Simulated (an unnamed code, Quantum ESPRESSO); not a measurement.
# STM maps of BeTe(110), 5 layers, part 2 of 2

Aim: filled- and empty-state images of BeTe(110), 5 layers in the Tersoff-Hamann picture.

Quantum ESPRESSO 7.5; plane-wave DFT, PBEsol, GBRV ultrasoft pseudopotentials; geometry and cross-check by the unnamed code with PAW datasets.

So far. Step 2 (Geometry from the unnamed code): The relaxation lowers the energy by 107 meV an atom. Held were the atoms numbered 5 and 6; the forces quoted are those on the free ones. Step 4 (Electrostatic potential): The vacuum is flat to 0.1 meV/Å, so its level is well defined. Inside the slab the curve depends on the local part of the pseudopotentials; only the vacuum level has a meaning of its own.

## 8. States from -1 to 0 eV

Input file ildos2.in:

```
&inputpp
  prefix = 'nscf'
  outdir = './out'
  filplot = 'ildos2.dat'
  plot_num = 10
  emin = -1.2057
  emax = -0.2057
/
```

On the command line:

```console
> OMP_NUM_THREADS=1 mpirun -n 4 pp.x -in ildos2.in > ildos2.out
```

Numbers from this step:

- decay constant κ of the states from -1 to 0 eV (the density falls as exp(−2κz)): 1.954 Å⁻¹

Window -1 to 0 eV. The planar mean of the window's density by height over the top atom:

| height over the top atom (Å) | planar mean of the window's density (e/Å³) |
| --- | --- |
| 1.50 | 5.5e-6 |
| 1.70 | 2.7e-6 |
| 1.90 | 1.3e-6 |
| 2.10 | 6.0e-7 |
| 2.30 | 2.8e-7 |
| 2.50 | 1.3e-7 |
| 2.70 | 6.0e-8 |
| 2.90 | 2.8e-8 |
| 3.10 | 1.3e-8 |
| 3.30 | 5.7e-9 |
| 3.50 | 2.6e-9 |
| 3.70 | 1.2e-9 |
| 3.90 | 6.1e-10 |
| 4.10 | 3.2e-10 |
| 4.30 | 1.4e-10 |
| 4.50 | 1.7e-11 |
| 4.70 | -4.3e-11 |
| 4.90 | -3.6e-11 |

Density over a1 and a2. Window -1 to 0 eV about the Fermi level; constant height, 2.5 Å over the top atom.

Ten even steps from '_' (-0.04 × 1e-7 e/Å³) to '@' (6.92 × 1e-7 e/Å³), each cell a mean:
```
__________________________________________________
____......::::::......____________________________
....::--========----::....________________________
::::==++**######**++==::::..____________________..
::--++**##%%@@@@%%**++--::..__________________....
::--++##%%@@@@@@%%##++--::....________________....
::--==**##%%@@%%##**++--::..____________________..
..::--==++**##****==--::....____________________..
......::----------::::....________________________
________............______________________________
__________________________________________________
__________________________________________________
__......::::::::::::....__________________________
..::::--==++++++====--::..______________________..
::--==++##%%%%%%##**==--::..____________________..
::--++**%%@@@@@@%%##++--::..__________________....
::--++**%%@@@@@@%%##++--::....________________....
::--==++####%%####++==--::..____________________..
..::--====++++++====--::..______________________..
__....::::----::::::....__________________________
__________......__________________________________
__________________________________________________
```
Columns: a1 from 0 to 0.96; rows upwards: a2 from 0 to 0.972.

## 9. The same in the unnamed code

A second code with its own PAW datasets, on the same atoms.

Level of this step: plane-wave DFT, PBE, unnamed-code PAW (unnamed code).

Input file input.yaml:

```yaml
crystal:
  lattice:
    - [5.66, 0.0, 0.0]
    - [0.0, 4.0022243815, 0.0]
    - [0.0, 0.0, 24.004448763]
  atoms:
    - { symbol: Be, position: [0.0682204843, 0.0, 0.3535315214] }
    - { symbol: Te, position: [0.2663292277, 0.5, 0.3270396217] }
    - { symbol: Be, position: [0.4948332128, 0.5, 0.414328037] }
    - { symbol: Te, position: [0.7457293018, 0.0, 0.4168759947] }
    - { symbol: Be, position: [0.0, 0.0, 0.5] }
    - { symbol: Te, position: [0.25, 0.5, 0.5] }
    - { symbol: Be, position: [0.4948332128, 0.5, 0.585671963] }
    - { symbol: Te, position: [0.7457293018, 0.0, 0.5831240053] }
    - { symbol: Be, position: [0.0682204843, 0.0, 0.6464684786] }
    - { symbol: Te, position: [0.2663292277, 0.5, 0.6729603783] }
kpoints:
  mp_grid: { grid: [8, 12, 1] }
hamiltonian:
  xc: pbe
scf:
  occupations: { method: fermi_dirac, width: 0.05 }
  convergence: { dr2_threshold: 1.0e-08 }
output:
  band_densities:
    - { e_range: [-2.0, 0.0] }
    - { e_range: [0.0, 2.0] }
    - { e_range: [-1.0, 0.0] }
  write_potential: true
  write_density: true
  volumetric_format: npy
```

On the command line:

```console
> dft run input.yaml --threads 4 --pin off --max-ram 8192MiB --backend cpu --events-out ev --progress --plain --runs-dir out
```

Elapsed: 29 s, on 4 threads; peak memory 1.6 GiB.

Numbers from this step:

| Property | Result |
| --- | --- |
| free energy | -35366.0711 eV |
| Fermi energy | 0.6585 eV |
| corrugation, -2 to 0 eV, current set at 3.5 Å | 1.347 Å |
| apparent barrier height (κ/0.512)², -2 to 0 eV | 6.979 eV |
| corrugation, 0 to 2 eV, current set at 2.5 Å | 1.321 Å |
| decay constant κ of the states from 0 to 2 eV (the density falls as exp(−2κz)) | 1.078 Å⁻¹ |
| apparent barrier height (κ/0.512)², 0 to 2 eV | 4.426 eV |
| decay constant κ of the states from -1 to 0 eV (the density falls as exp(−2κz)) | 1.969 Å⁻¹ |
| apparent barrier height (κ/0.512)², -1 to 0 eV | 14.78 eV |

Tip height over the top atom over a1 and a2. Window -2 to 0 eV about the Fermi level; constant current, set by the mean density at 3.5 Å.

Ten even steps from '0' (2.55 Å) to '9' (3.89 Å), each cell a mean:
```
233455666666666655433210000011
234455666777766655443210000011
334556677777777665543211000112
345566777777777666543221000122
445667778888877766554321111123
455677888888888776654322111223
556777888888888877654432112234
566778889999988877665432222234
566788899999998887665433222334
567788999999999887765433222344
667888999999999887765443222345
667889999999999888765543222345
667889999999999888766543223345
667889999999999888766543223345
667889999999999888765543222345
667888999999999887765443222345
567788999999999887765433222344
566788899999998887665433222334
566778889999988877665432222234
556777888888888877654432112234
455677888888888776654322111223
445667778888877766554321111123
345566777777777666543221000122
334556677777777665543211000112
234455666777766655443210000011
233455666666666655433210000011
223445566666666655433210000011
```
Columns: a1 from 0 to 0.975; rows upwards: a2 from 0 to 0.963.

Tip height over the top atom over a1 and a2. Window 0 to 2 eV about the Fermi level; constant current, set by the mean density at 2.5 Å.

Ten even steps from '_' (1.60 Å) to '@' (2.89 Å), each cell a mean:
```
@@@@@@@@@@@@%%%%####**++====------==++++**####%%%%@@@@@@@@@@
@@@@@@@@@@%%%%%%####**++++==------====++**####%%%%@@@@@@@@@@
@@@@@@@@@@%%%%%%####**++++====----====++****####%%%%@@@@@@@@
@@@@@@@@%%%%%%######****++====----====++++**####%%%%%%@@@@@@
@@%%%%%%%%%%%%######****++++==------====++****####%%%%%%%%@@
%%%%%%%%%%%%########****++++==------====++++****####%%%%%%%%
######################****++==--------====++++****##########
######################****++====--------====++++******######
************##########****++++==--::::----====++++**********
++++++++++****##########****++==--::::::----====++++++++++++
------==++****##########****++==--::..::::----==============
....::--==++**##########****++==--::....::::--------------::
____..--==++**##########****++==--........::::----------::..
____..--==++**##########****++==--........::::----------::..
....::--==++**##########****++==--::....::::--------------::
------==++****##########****++==--::..::::----==============
++++++++++****##########****++==--::::::----====++++++++++++
************##########****++++==--::::----====++++**********
######################****++====--------====++++******######
######################****++==--------====++++****##########
%%%%%%%%%%%%########****++++==------====++++****####%%%%%%%%
@@%%%%%%%%%%%%######****++++==------====++****####%%%%%%%%@@
@@@@@@@@%%%%%%######****++====----====++++**####%%%%%%@@@@@@
@@@@@@@@@@%%%%%%####**++++====----====++****####%%%%@@@@@@@@
@@@@@@@@@@%%%%%%####**++++==------====++**####%%%%@@@@@@@@@@
@@@@@@@@@@@@%%%%####**++====------==++++**####%%%%@@@@@@@@@@
@@@@@@@@@@@@%%%%##****++====------==++++**####%%%%@@@@@@@@@@
```
Columns: a1 from 0 to 0.975; rows upwards: a2 from 0 to 0.963.

## 10. SCF with pw.x, with mixing_mode = TF, mixing_beta = 0.1 and electron_maxstep = 80

A sensitivity test on the input.

Level of this step: plane-wave DFT, PBEsol, GBRV ultrasoft pseudopotentials (Quantum ESPRESSO 7.5).

Input file scf.w0.in:

```
&control
  prefix = 'scf.w0'
  outdir = './out'
  pseudo_dir = './pseudo'
  calculation = 'scf'
  tprnfor = .true.
/
&system
  ibrav = 0
  nat = 10
  ntyp = 2
  ecutwfc = 40
  ecutrho = 200
  occupations = 'smearing'
  smearing = 'gaussian'
  degauss = 0.01
/
&electrons
  conv_thr = 1e-07
  mixing_beta = 0.1
  electron_maxstep = 80
  mixing_mode = 'TF'
/
ATOMIC_SPECIES
  Be  9.0122  be_pbesol_v1.4.uspp.F.UPF
  Te  127.6000  te_pbesol_v1.uspp.F.UPF
CELL_PARAMETERS angstrom
  5.66000000000000 0.00000000000000 0.00000000000000
  0.00000000000000 4.00222438150000 0.00000000000000
  0.00000000000000 0.00000000000000 24.00444876300000
ATOMIC_POSITIONS crystal
  Be  0.068220484343 -0.000000000000 0.353531521400
  Te  0.266329227729 0.500000000000 0.327039621704
  Be  0.494833212809 0.500000000000 0.414328036960
  Te  0.745729301833 -0.000000000000 0.416875994726
  Be  0.000000000000 0.000000000000 0.500000000000
  Te  0.250000000000 0.500000000000 0.500000000000
  Be  0.494833212809 0.500000000000 0.585671963040
  Te  0.745729301833 -0.000000000000 0.583124005274
  Be  0.068220484343 0.000000000000 0.646468478600
  Te  0.266329227729 0.500000000000 0.672960378296
K_POINTS automatic
  4 6 1 0 0 0
```

On the command line:

```console
> OMP_NUM_THREADS=1 mpirun -n 4 pw.x -nk 2 -in scf.w0.in > scf.w0.out
```

Beside the run it was changed from:

| quantity | this run | unchanged run | difference |
| --- | --- | --- | --- |
| free energy (eV) | -3711.876 | -3711.876 | 0 |
| SCF iterations | 41 | 14 |  |

The free energy moves by +0 meV an atom.

## 11. Ground state, with electron_maxstep = 5

One more run, with a changed input.

Input file scf.bad.in:

```
&control
  prefix = 'scf.bad'
  outdir = './out'
  pseudo_dir = './pseudo'
  calculation = 'scf'
  tprnfor = .true.
/
&system
  ibrav = 0
  nat = 10
  ntyp = 2
  ecutwfc = 40
  ecutrho = 200
  occupations = 'smearing'
  smearing = 'gaussian'
  degauss = 0.01
/
&electrons
  conv_thr = 1e-07
  mixing_beta = 0.4
  electron_maxstep = 5
  mixing_mode = 'local-TF'
/
ATOMIC_SPECIES
  Be  9.0122  be_pbesol_v1.4.uspp.F.UPF
  Te  127.6000  te_pbesol_v1.uspp.F.UPF
CELL_PARAMETERS angstrom
  5.66000000000000 0.00000000000000 0.00000000000000
  0.00000000000000 4.00222438150000 0.00000000000000
  0.00000000000000 0.00000000000000 24.00444876300000
ATOMIC_POSITIONS crystal
  Be  0.068220484343 -0.000000000000 0.353531521400
  Te  0.266329227729 0.500000000000 0.327039621704
  Be  0.494833212809 0.500000000000 0.414328036960
  Te  0.745729301833 -0.000000000000 0.416875994726
  Be  0.000000000000 0.000000000000 0.500000000000
  Te  0.250000000000 0.500000000000 0.500000000000
  Be  0.494833212809 0.500000000000 0.585671963040
  Te  0.745729301833 -0.000000000000 0.583124005274
  Be  0.068220484343 0.000000000000 0.646468478600
  Te  0.266329227729 0.500000000000 0.672960378296
K_POINTS automatic
  4 6 1 0 0 0
```

On the command line:

```console
> OMP_NUM_THREADS=1 mpirun -n 4 pw.x -nk 2 -in scf.bad.in > scf.bad.out
```

The run ended without convergence. The estimated SCF accuracy went from 0.16 Ry in the first cycle kept to 0.00191 Ry at best and 0.00191 Ry in the last. The change made on purpose: too few SCF iterations.

More iterations help only where the error still falls; otherwise the mixing, the start or the set-up has to change.

## 12. Outcome

- corrugation, -2 to 0 eV, current set at 3.5 Å: 1.36 Å
- corrugation, 0 to 2 eV, current set at 2.5 Å: 1.29 Å
- corrugation, 0 to 2 eV, current set at 3.5 Å: 0.94 Å

The largest range of heights, 1.36 Å, belongs to the window -2 to 0 eV. For filled states (-2 to 0 eV) the brightest point lies 0.3 Å, in the plane, from a top Te atom, and the map's contrast (largest over least) is 63. For empty states (0 to 2 eV) the brightest point lies 0.4 Å, in the plane, from a lower Be atom (0.6 Å under the top plane), and the map's contrast (largest over least) is 11. A free electron at the Fermi level would decay with κ = 0.512 √4.69 = 1.11 1/Å; the first window decays with 1.35 1/Å, as deeper states and momentum along the surface both add to κ. Corrugations from the two codes differ by at most 0.03 Å. The unnamed code ran under PBE. The images are Tersoff-Hamann maps for an s-wave tip at heights below those of a real microscope, with no tip-induced band bending. The Fermi level lies inside the gap, where the smearing puts it; windows count from there. Spin-orbit coupling is left out; depending on the atoms that carry the levels of interest, it can split and shift them by tens to hundreds of meV.

[Logs are printed without paths, hosts, clocks, repeated set-up lines and the standing remarks that a program may print on its own settings, such as how far it seeks lower states.]

[Hosts, paths, dates, database ids (printed as entryN), source tags and the programs' standing remarks are cut or masked in the printed files.]

[Maps of the electrostatic potential energy from the unnamed code leave out the sawtooth potential of an applied field or a dipole correction, so their vacuum need not be flat; planar profiles and work functions include it.]
